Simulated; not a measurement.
# Simulated STM of Pt(100)-p(2x2)-S, hollow site

Wanted: filled- and empty-state images of Pt(100)-p(2x2)-S, hollow site.

Calculated with an electronic-structure code; plane-wave DFT, PBE-D3(BJ), built-in PAW, in the first sound run; inputs show where later runs differ.

Report form: the programs' logs are mostly left out.

### 1. Starting point

The cell holds 17 atoms: 16 Pt and 1 S. Cell: a = 5.544 Å, b = 5.544 Å, c = 24.363 Å, α = 90.0°, β = 90.0°, γ = 90.0°. Vacuum lies along c.

### 2. Relaxation

The structure is relaxed first, because levels and dipoles at a surface follow the positions of the outer atoms.

input.yaml reads:

```yaml
crystal:
  lattice:
    - [5.5437171645, 0.0, 0.0]
    - [0.0, 5.5437171645, 0.0]
    - [0.0, 0.0, 24.3628432149]
  atoms:
    - { symbol: Pt, position: [0.25, 0.25, 0.3488919551] }
    - { symbol: Pt, position: [0.25, 0.75, 0.3488919551] }
    - { symbol: Pt, position: [0.75, 0.25, 0.3488919551] }
    - { symbol: Pt, position: [0.75, 0.75, 0.3488919551] }
    - { symbol: Pt, position: [0.0, 0.0, 0.4293423353] }
    - { symbol: Pt, position: [0.0, 0.5, 0.4293423353] }
    - { symbol: Pt, position: [0.5, 0.0, 0.4293423353] }
    - { symbol: Pt, position: [0.5, 0.5, 0.4293423353] }
    - { symbol: Pt, position: [0.25, 0.25, 0.5097927155] }
    - { symbol: Pt, position: [0.25, 0.75, 0.5097927155] }
    - { symbol: Pt, position: [0.75, 0.25, 0.5097927155] }
    - { symbol: Pt, position: [0.75, 0.75, 0.5097927155] }
    - { symbol: Pt, position: [0.0, 0.0, 0.5902430957] }
    - { symbol: Pt, position: [0.0, 0.5, 0.5902430957] }
    - { symbol: Pt, position: [0.5, 0.0, 0.5902430957] }
    - { symbol: Pt, position: [0.5, 0.5, 0.5902430957] }
    - { symbol: S, position: [0.25, 0.25, 0.6511080449] }
kpoints:
  mp_grid: { grid: [5, 5, 1] }
hamiltonian:
  xc: pbe
  dispersion: d3bj
scf:
  occupations: { method: fermi_dirac, width: 0.1 }
  convergence: { dr2_threshold: 1.0e-08 }
efield:
  axis: 3
  dipole_correction: true
  ramp_position: 0.97
  ramp_width: 0.06
relax:
  f_tol: 0.015
  max_steps: 90
  constraints: [{ sites: [0, 1, 2, 3, 4, 5, 6, 7] }]
output:
  write_potential: true
  write_density: true
  volumetric_format: npy
```

Launch:

```bash
> dft run input.yaml --threads 8 --pin off --max-ram 12288MiB --backend cpu --events-out ev --progress --plain --runs-dir out
```

Run time: 63 s. Hardware: 8 threads of Arm Neoverse V2, shared host; peak memory 3.8 GiB.

The steps of the relaxation:

| step | energy less that of the first step (eV) | largest force component (eV/Å) |
| --- | --- | --- |
| 1 | 0.0000 | 1.5276 |
| 2 | -0.1955 | 0.7652 |
| 3 | -0.2774 | 0.1665 |
| 4 | -0.2813 | 0.0318 |
| 5 | -0.2816 | 0.0059 |

The run keeps the 8 symmetry operations that it works with, so distortions that break them were not tested.

The atoms that moved most (Å):

| atom | dx | dy | dz | length |
| --- | --- | --- | --- | --- |
| S17 | 0.000 | 0.000 | -0.138 | 0.138 |
| Pt12 | 0.000 | 0.000 | 0.095 | 0.095 |
| Pt16 | 0.020 | 0.020 | 0.082 | 0.086 |
| Pt15 | 0.020 | -0.020 | 0.082 | 0.086 |
| Pt14 | -0.020 | 0.020 | 0.082 | 0.086 |
| Pt13 | -0.020 | -0.020 | 0.082 | 0.086 |
| Pt9 | 0.000 | 0.000 | -0.034 | 0.034 |
| Pt10 | 0.000 | 0.000 | 0.007 | 0.007 |

The relaxed structure:

```cif
data_structure
_symmetry_space_group_name_H-M 'P 1'
_symmetry_Int_Tables_number 1
_cell_length_a 5.5437
_cell_length_b 5.5437
_cell_length_c 24.3628
_cell_angle_alpha 90.000
_cell_angle_beta 90.000
_cell_angle_gamma 90.000
_cell_volume 748.74
loop_
_atom_site_label
_atom_site_type_symbol
_atom_site_fract_x
_atom_site_fract_y
_atom_site_fract_z
_atom_site_occupancy
Pt1 Pt 0.25000 0.25000 0.34889 1
Pt2 Pt 0.25000 0.75000 0.34889 1
Pt3 Pt 0.75000 0.25000 0.34889 1
Pt4 Pt 0.75000 0.75000 0.34889 1
Pt5 Pt 0.00000 0.00000 0.42934 1
Pt6 Pt 0.00000 0.50000 0.42934 1
Pt7 Pt 0.50000 0.00000 0.42934 1
Pt8 Pt 0.50000 0.50000 0.42934 1
Pt9 Pt 0.25000 0.25000 0.50838 1
Pt10 Pt 0.25000 0.75000 0.51007 1
Pt11 Pt 0.75000 0.25000 0.51007 1
Pt12 Pt 0.75000 0.75000 0.51369 1
Pt13 Pt 0.99645 0.99645 0.59359 1
Pt14 Pt 0.99645 0.50355 0.59359 1
Pt15 Pt 0.50355 0.99645 0.59359 1
Pt16 Pt 0.50355 0.50355 0.59359 1
S17 S 0.25000 0.25000 0.64545 1
```

This step gave:

* energy at zero smearing: -201274.8924 eV
* work function, upper face: 5.299 eV
* work function, lower face: 5.648 eV
* dipole along the normal: 0.05926 e·Å
* step between the vacuum levels: -0.3489 eV

The relaxation took 5 steps and lowered the energy by 0.28 eV; the largest force on the free atoms ends at 0.0059 eV/Å.

The work function of the upper face is 5.30 eV.

### 3. Band densities for the images

This step: plane-wave DFT, PBE-D3(BJ), built-in PAW; Tersoff-Hamann images.

In the Tersoff-Hamann model the current follows the density of the states between the Fermi level and the bias, at the tip's place. That density is a faint tail, so the mesh is dense, empty bands are added and converged tightly, and narrow windows give the spectrum.

input.yaml reads:

```yaml
crystal:
  lattice:
    - [5.5437171645, 0.0, 0.0]
    - [0.0, 5.5437171645, 0.0]
    - [0.0, 0.0, 24.3628432149]
  atoms:
    - { symbol: Pt, position: [0.25, 0.25, 0.3488919551] }
    - { symbol: Pt, position: [0.25, 0.75, 0.3488919551] }
    - { symbol: Pt, position: [0.75, 0.25, 0.3488919551] }
    - { symbol: Pt, position: [0.75, 0.75, 0.3488919551] }
    - { symbol: Pt, position: [0.0, 0.0, 0.4293423353] }
    - { symbol: Pt, position: [0.0, 0.5, 0.4293423353] }
    - { symbol: Pt, position: [0.5, 0.0, 0.4293423353] }
    - { symbol: Pt, position: [0.5, 0.5, 0.4293423353] }
    - { symbol: Pt, position: [0.25, 0.25, 0.5083802216] }
    - { symbol: Pt, position: [0.25, 0.75, 0.5100695284] }
    - { symbol: Pt, position: [0.75, 0.25, 0.5100695284] }
    - { symbol: Pt, position: [0.75, 0.75, 0.5136871089] }
    - { symbol: Pt, position: [-0.0035475409, -0.0035475409, 0.5935920424] }
    - { symbol: Pt, position: [-0.0035475409, 0.5035475409, 0.5935920424] }
    - { symbol: Pt, position: [0.5035475409, -0.0035475409, 0.5935920424] }
    - { symbol: Pt, position: [0.5035475409, 0.5035475409, 0.5935920424] }
    - { symbol: S, position: [0.25, 0.25, 0.6454490021] }
kpoints:
  mp_grid: { grid: [12, 12, 1] }
hamiltonian:
  xc: pbe
  dispersion: d3bj
scf:
  occupations: { method: fermi_dirac, width: 0.05 }
  convergence: { dr2_threshold: 1.0e-09 }
  n_extra_bands: 33
efield:
  axis: 3
  dipole_correction: true
  ramp_position: 0.97
  ramp_width: 0.06
output:
  band_densities:
    - { e_range: [-0.2, 0] }
    - { e_range: [-0.7, 0] }
    - { e_range: [-1.5, 0] }
    - { e_range: [0, 0.2] }
    - { e_range: [0, 0.7] }
    - { e_range: [0, 1.5] }
    - { e_range: [-2.0, -1.8] }
    - { e_range: [-1.8, -1.6] }
    - { e_range: [-1.6, -1.4] }
    - { e_range: [-1.4, -1.2] }
    - { e_range: [-1.2, -1.0] }
    - { e_range: [-1.0, -0.8] }
    - { e_range: [-0.8, -0.6] }
    - { e_range: [-0.6, -0.4] }
    - { e_range: [-0.4, -0.2] }
    - { e_range: [0.2, 0.4] }
    - { e_range: [0.4, 0.6] }
    - { e_range: [0.6, 0.8] }
    - { e_range: [0.8, 1.0] }
    - { e_range: [1.0, 1.2] }
    - { e_range: [1.2, 1.4] }
    - { e_range: [1.4, 1.6] }
    - { e_range: [1.6, 1.8] }
    - { e_range: [1.8, 2.0] }
  band_residual_tolerance: 0.0001
  dos: { projected: true, e_range: [-5, 4] }
  write_potential: true
  write_density: true
  volumetric_format: npy
```

It took 96 s on 8 threads; peak memory 6.9 GiB.

Numbers from this step:

* energy at zero smearing: -201274.9576 eV
* work function, upper face: 5.296 eV
* work function, lower face: 5.674 eV
* dipole along the normal: 0.06411 e·Å
* decay constant at -0.2 V: 1.365 Å⁻¹
* decay constant at -0.7 V: 1.398 Å⁻¹
* decay constant at -1.5 V: 1.420 Å⁻¹
* decay constant at +0.2 V: 1.314 Å⁻¹
* decay constant at +0.7 V: 1.251 Å⁻¹
* decay constant at +1.5 V: 1.216 Å⁻¹
* step between the vacuum levels: -0.3775 eV

Tip height over the top atom over a1 and a2. Constant current at the density 1.467e-06 e/Å^3, sample bias +0.7 V.

Ten even steps from '_' (3.67 Å) to '@' (4.35 Å):
```
--====++++++++++====--::....______....::
::------======------::....__________....
..::::::------::::::....______________..
........::::::........__________________
__..................____________________
........::::::........__________________
..::::::------::::::....______________..
::------======------::....__________....
--====++++++++++====--::....______....::
==++++**********++++==--::....__....::--
++****##########****++==--::......::--==
++**##%%%%%%%%%%##**++==--::......::--==
**##%%%%@@@@@@%%%%##**++--::......::--++
**##%%@@@@@@@@@@%%##**++==--::..::--==++
**##%%@@@@@@@@@@%%##**++==--::..::--==++
**##%%@@@@@@@@@@%%##**++==--::..::--==++
**##%%%%@@@@@@%%%%##**++--::......::--++
++**##%%%%%%%%%%##**++==--::......::--==
++****##########****++==--::......::--==
==++++**********++++==--::....__....::--
```
Columns: a1 from 0 to 0.95; rows upwards: a2 from 0 to 0.95.

Tip height over the top atom over a1 and a2. Constant current at the density 3.269e-06 e/Å^3, sample bias +1.5 V.

Ten even steps from '_' (3.81 Å) to '@' (4.30 Å):
```
::----==========----::....__________....
..::::::::--::::::::....______________..
__..................____________________
________________________________________
________________________________________
________________________________________
__..................____________________
..::::::::--::::::::....______________..
::----==========----::....__________....
--==++++******++++==--::..__________..::
==++****######****++==--::..______..::--
++**####%%%%%%####**++--::..______..::--
++**##%%@@@@@@%%##**++==::..______..::==
**##%%@@@@@@@@@@%%##**==::..______..::==
**##%%@@@@@@@@@@%%##**==--..______..--==
**##%%@@@@@@@@@@%%##**==::..______..::==
++**##%%@@@@@@%%##**++==::..______..::==
++**####%%%%%%####**++--::..______..::--
==++****######****++==--::..______..::--
--==++++******++++==--::..__________..::
```
Columns: a1 from 0 to 0.95; rows upwards: a2 from 0 to 0.95.

Tip height over the top atom over a1 and a2. Constant current at the density 2.238e-07 e/Å^3, sample bias -0.2 V.

Values in Å, 12 rows by 16 columns, each cell a mean:
```
3.85 3.89 3.93 3.95 3.96 3.95 3.92 3.88 3.84 3.82 3.81 3.80 3.80 3.80 3.81 3.82
3.79 3.79 3.79 3.79 3.79 3.79 3.79 3.79 3.79 3.80 3.82 3.82 3.83 3.82 3.81 3.80
3.77 3.74 3.71 3.70 3.69 3.70 3.72 3.74 3.78 3.80 3.82 3.83 3.84 3.83 3.82 3.80
3.78 3.76 3.75 3.74 3.74 3.74 3.75 3.76 3.78 3.80 3.82 3.83 3.83 3.83 3.82 3.80
3.83 3.85 3.87 3.89 3.89 3.88 3.86 3.84 3.82 3.81 3.81 3.81 3.81 3.81 3.81 3.81
3.91 3.97 4.03 4.06 4.08 4.06 4.02 3.96 3.89 3.84 3.80 3.79 3.78 3.79 3.81 3.85
4.02 4.12 4.19 4.23 4.25 4.23 4.18 4.10 3.99 3.89 3.81 3.75 3.74 3.76 3.82 3.91
4.10 4.20 4.28 4.33 4.34 4.32 4.27 4.19 4.06 3.94 3.82 3.73 3.70 3.74 3.83 3.96
4.14 4.25 4.32 4.37 4.39 4.36 4.31 4.23 4.10 3.96 3.82 3.72 3.69 3.74 3.85 3.98
4.12 4.23 4.30 4.35 4.37 4.35 4.29 4.21 4.08 3.95 3.82 3.73 3.69 3.74 3.84 3.97
4.06 4.15 4.23 4.27 4.29 4.27 4.22 4.14 4.02 3.91 3.81 3.74 3.72 3.75 3.82 3.93
3.96 4.04 4.10 4.15 4.16 4.14 4.10 4.03 3.94 3.86 3.80 3.77 3.76 3.77 3.81 3.87
```
Columns: a1 from 0 to 0.95; rows upwards: a2 from 0 to 0.95.

Tip height over the top atom over a1 and a2. Constant current at the density 6.410e-07 e/Å^3, sample bias -0.7 V.

Ten even steps from '0' (3.71 Å) to '9' (4.37 Å):
```
23344444332211111112
22222222222111111111
11111111111111111111
11000000011111111111
10000000001111111111
11000000011111111111
11111111111111111111
22222222222111111111
23344444332211111112
34556665543221111122
45667776654321101123
56778887765321000123
56789998765421000124
67899999876421000124
67899999876421000124
67899999876421000124
56789998765421000124
56778887765321000123
45667776654321101123
34556665543221111122
```
Columns: a1 from 0 to 0.95; rows upwards: a2 from 0 to 0.95.

Density over a1 and a2. Constant height 4 Å over the top atom, sample bias +0.7 V.

Ten even steps from '_' (0.68 × 1e-6 e/Å³) to '@' (3.90 × 1e-6 e/Å³):
```
....::::------::::......______________..
__......::::::......____________________
____..............______________________
________________________________________
________________________________________
________________________________________
____..............______________________
__......::::::......____________________
....::::------::::......______________..
::::----======----::::..______________..
::--==++++++++++==--::....__________....
--==++**######**++==--::....______....::
--++**##%%%%%%##**++--::....______....::
==++##%%@@@@@@%%##++==--::..______..::--
==++##%%@@@@@@%%##++==--::..______..::--
==++##%%@@@@@@%%##++==--::..______..::--
--++**##%%%%%%##**++--::....______....::
--==++**######**++==--::....______....::
::--==++++++++++==--::....__________....
::::----======----::::..______________..
```
Columns: a1 from 0 to 0.95; rows upwards: a2 from 0 to 0.95.

Local density of states 4 A over the top atom against energy, zero at the Fermi level; values in e/(Å³ eV):

| energy (eV) | mean over the cell | over S (atom 17) | over Pt (atom 13) |
| --- | --- | --- | --- |
| -1.90 | 4.5e-7 | 1.2e-6 | 4.2e-7 |
| -1.70 | 5.8e-7 | 1.6e-6 | 5.2e-7 |
| -1.50 | 9.9e-7 | 2.8e-6 | 8.9e-7 |
| -1.30 | 7.4e-7 | 2.1e-6 | 6.4e-7 |
| -1.10 | 5.9e-7 | 1.8e-6 | 5.0e-7 |
| -0.90 | 1.2e-6 | 4.3e-6 | 1.0e-6 |
| -0.70 | 1.1e-6 | 3.8e-6 | 9.6e-7 |
| -0.50 | 9.3e-7 | 2.5e-6 | 8.6e-7 |
| -0.30 | 8.1e-7 | 2.7e-6 | 6.8e-7 |
| -0.10 | 1.1e-6 | 3.7e-6 | 9.2e-7 |
| 0.10 | 1.2e-6 | 3.4e-6 | 1.1e-6 |
| 0.30 | 1.8e-6 | 3.9e-6 | 1.7e-6 |
| 0.50 | 2.7e-6 | 7.9e-6 | 2.4e-6 |
| 0.70 | 2.6e-6 | 6.6e-6 | 2.4e-6 |
| 0.90 | 2.6e-6 | 5.8e-6 | 2.6e-6 |
| 1.10 | 1.5e-6 | 2.6e-6 | 1.4e-6 |
| 1.30 | 1.5e-6 | 4.6e-6 | 1.3e-6 |
| 1.50 | 4.2e-6 | 7.0e-6 | 4.1e-6 |
| 1.70 | 6.4e-6 | 1.7e-5 | 6.0e-6 |
| 1.90 | 4.9e-6 | 8.5e-6 | 4.9e-6 |

States from 0 to 1.5 eV. Table of planar mean of the window's density by height over the top atom:

| height over the top atom (Å) | planar mean of the window's density (e/Å³) |
| --- | --- |
| 1.50 | 0.00170 |
| 1.75 | 9.0e-4 |
| 2.00 | 4.8e-4 |
| 2.25 | 2.5e-4 |
| 2.50 | 1.3e-4 |
| 2.75 | 7.2e-5 |
| 3.00 | 3.8e-5 |
| 3.25 | 2.1e-5 |
| 3.50 | 1.1e-5 |
| 3.75 | 6.0e-6 |
| 4.00 | 3.3e-6 |
| 4.25 | 1.8e-6 |
| 4.50 | 9.8e-7 |
| 4.75 | 5.4e-7 |
| 5.00 | 3.0e-7 |
| 5.25 | 1.7e-7 |
| 5.50 | 9.2e-8 |
| 5.75 | 5.2e-8 |
| 6.00 | 2.9e-8 |
| 6.25 | 1.6e-8 |
| 6.50 | 9.1e-9 |
| 6.75 | 5.0e-9 |
| 7.00 | 2.8e-9 |

Projected DOS per atom over height of the atomic layer and energy from the Fermi level. Layers: Pt4 Pt4 Pt4 Pt4 S from below.

Ten even steps from '0' (0.13 states/eV) to '9' (2.30 states/eV), each cell a mean:
```
00000
00000
00000
00001
00000
00001
00000
10012
11211
88631
67640
95560
94570
84580
84571
94570
63372
89872
56771
45651
55651
35552
```
Columns: height of the atomic layer (Å) from 8.5 to 15.7 (not evenly spaced); rows upwards: energy from the Fermi level (eV) from -4.97 to 3.92.

Band density in the ca plane at fractional y = 0.250, with atoms of Pt and S within 0.2 Å of it.

Values in Å⁻³, 8 rows by 16 columns, each cell a mean:
```
0.01 0.03 0.01 0.00 0.01 0.04 0.01 0.00 0.00 0.00 0.00 0.00 0.00 0.00 0.00 0.00
0.02 0.11 0.04 0.00 0.03 0.13 0.04 0.00 0.00 0.00 0.00 0.00 0.00 0.00 0.00 0.00
0.02 0.10 0.04 0.00 0.02 0.12 0.03 0.00 0.00 0.00 0.00 0.00 0.00 0.00 0.00 0.00
0.01 0.01 0.00 0.00 0.00 0.02 0.00 0.00 0.00 0.00 0.00 0.00 0.00 0.00 0.00 0.00
0.01 0.03 0.01 0.00 0.01 0.05 0.01 0.00 0.00 0.00 0.00 0.00 0.00 0.00 0.00 0.00
0.04 0.14 0.06 0.00 0.04 0.14 0.04 0.00 0.01 0.01 0.00 0.00 0.00 0.00 0.00 0.00
0.03 0.12 0.05 0.00 0.03 0.13 0.03 0.00 0.01 0.01 0.00 0.00 0.00 0.00 0.00 0.00
0.01 0.01 0.01 0.00 0.00 0.02 0.00 0.00 0.00 0.00 0.00 0.00 0.00 0.00 0.00 0.00
```
Columns run along c (16.0 Å, from fractional 0.29 to 0.95 of the cell), rows up along a (5.5 Å). Atoms in or near the plane, at fractional coordinates: Pt at (0.35, 0.25), Pt at (0.35, 0.75), Pt at (0.51, 0.25), Pt at (0.51, 0.75), S at (0.65, 0.25).

Band density in the ca plane at fractional y = 0.250, with atoms of Pt and S within 0.2 Å of it.

Ten steps, logarithmic in the rise over the least value, from '0' (0.00 Å⁻³) to '9' (0.57 Å⁻³), each cell a mean:
```
23344321122113444211221110000000000000000000
34677642111136777421111100000000000000000000
46788874100158888631111100000000000000000000
46899985100258998741000000000000000000000000
36788874100157888631111100000000000000000000
34667642111136777421111100000000000000000000
23344321122113444211221110000000000000000000
23332211222112232111211111100000000000000000
34555531122125665311111222210000000000000000
46788874111157888631012334421000000000000000
47999985200268999741013325531000000000000000
47999985200268999741013325531000000000000000
46788863111147888631012334421000000000000000
34555531122125665311111222210000000000000000
23332211222112232111211111100000000000000000
```
Columns run along c (16.0 Å, from fractional 0.29 to 0.95 of the cell), rows up along a (5.5 Å). Atoms in or near the plane, at fractional coordinates: Pt at (0.35, 0.25), Pt at (0.35, 0.75), Pt at (0.51, 0.25), Pt at (0.51, 0.75), S at (0.65, 0.25).

Band density in the ca plane at fractional y = 0.250, with atoms of Pt and S within 0.2 Å of it.

Ten steps, logarithmic in the rise over the least value, from '0' (0.0 Å⁻³) to '9' (1.2 Å⁻³), each cell a mean:
```
23444321222112443212222110000000000000000000
34677752111135776421222110000000000000000000
46888975101257888631111100000000000000000000
47999985200258898741111100000000000000000000
46888974101257888631111100000000000000000000
34677652111135776421222110000000000000000000
23444321222112443212222110000000000000000000
23333211222111232111221111100000000000000000
24566542122124665311112223210000000000000000
36788874111247887531112334421000000000000000
47999985200268998741013325531000000000000000
47999985200268998741013325531000000000000000
35788864111247887531112334421000000000000000
24566532122124565311111222210000000000000000
23333211222111232112221111100000000000000000
```
Columns run along c (16.0 Å, from fractional 0.29 to 0.95 of the cell), rows up along a (5.5 Å). Atoms in or near the plane, at fractional coordinates: Pt at (0.35, 0.25), Pt at (0.35, 0.75), Pt at (0.51, 0.25), Pt at (0.51, 0.75), S at (0.65, 0.25).

By hand: a state at energy E under a flat barrier decays with κ = 0.512 √(barrier in eV) Å⁻¹. For the window at +0.2 V the mean barrier is 5.30 − (+0.10) = 5.20 eV, so κ = 1.17 Å⁻¹ for states at the zone centre; the fit gives 1.31 Å⁻¹. It is larger, as for states with momentum along the surface, which decay faster.

Over the biases and setpoints the corrugation runs from 0.49 to 1.1 Å.

(Part 1 of 2 ends here.)

[Logs are printed without paths, hosts, clocks, repeated set-up lines and the standing remarks that a program may print on its own settings, such as how far it seeks lower states.]

[Hosts, paths, dates, database ids (printed as entryN), source tags and the programs' standing remarks are cut or masked in the printed files.]
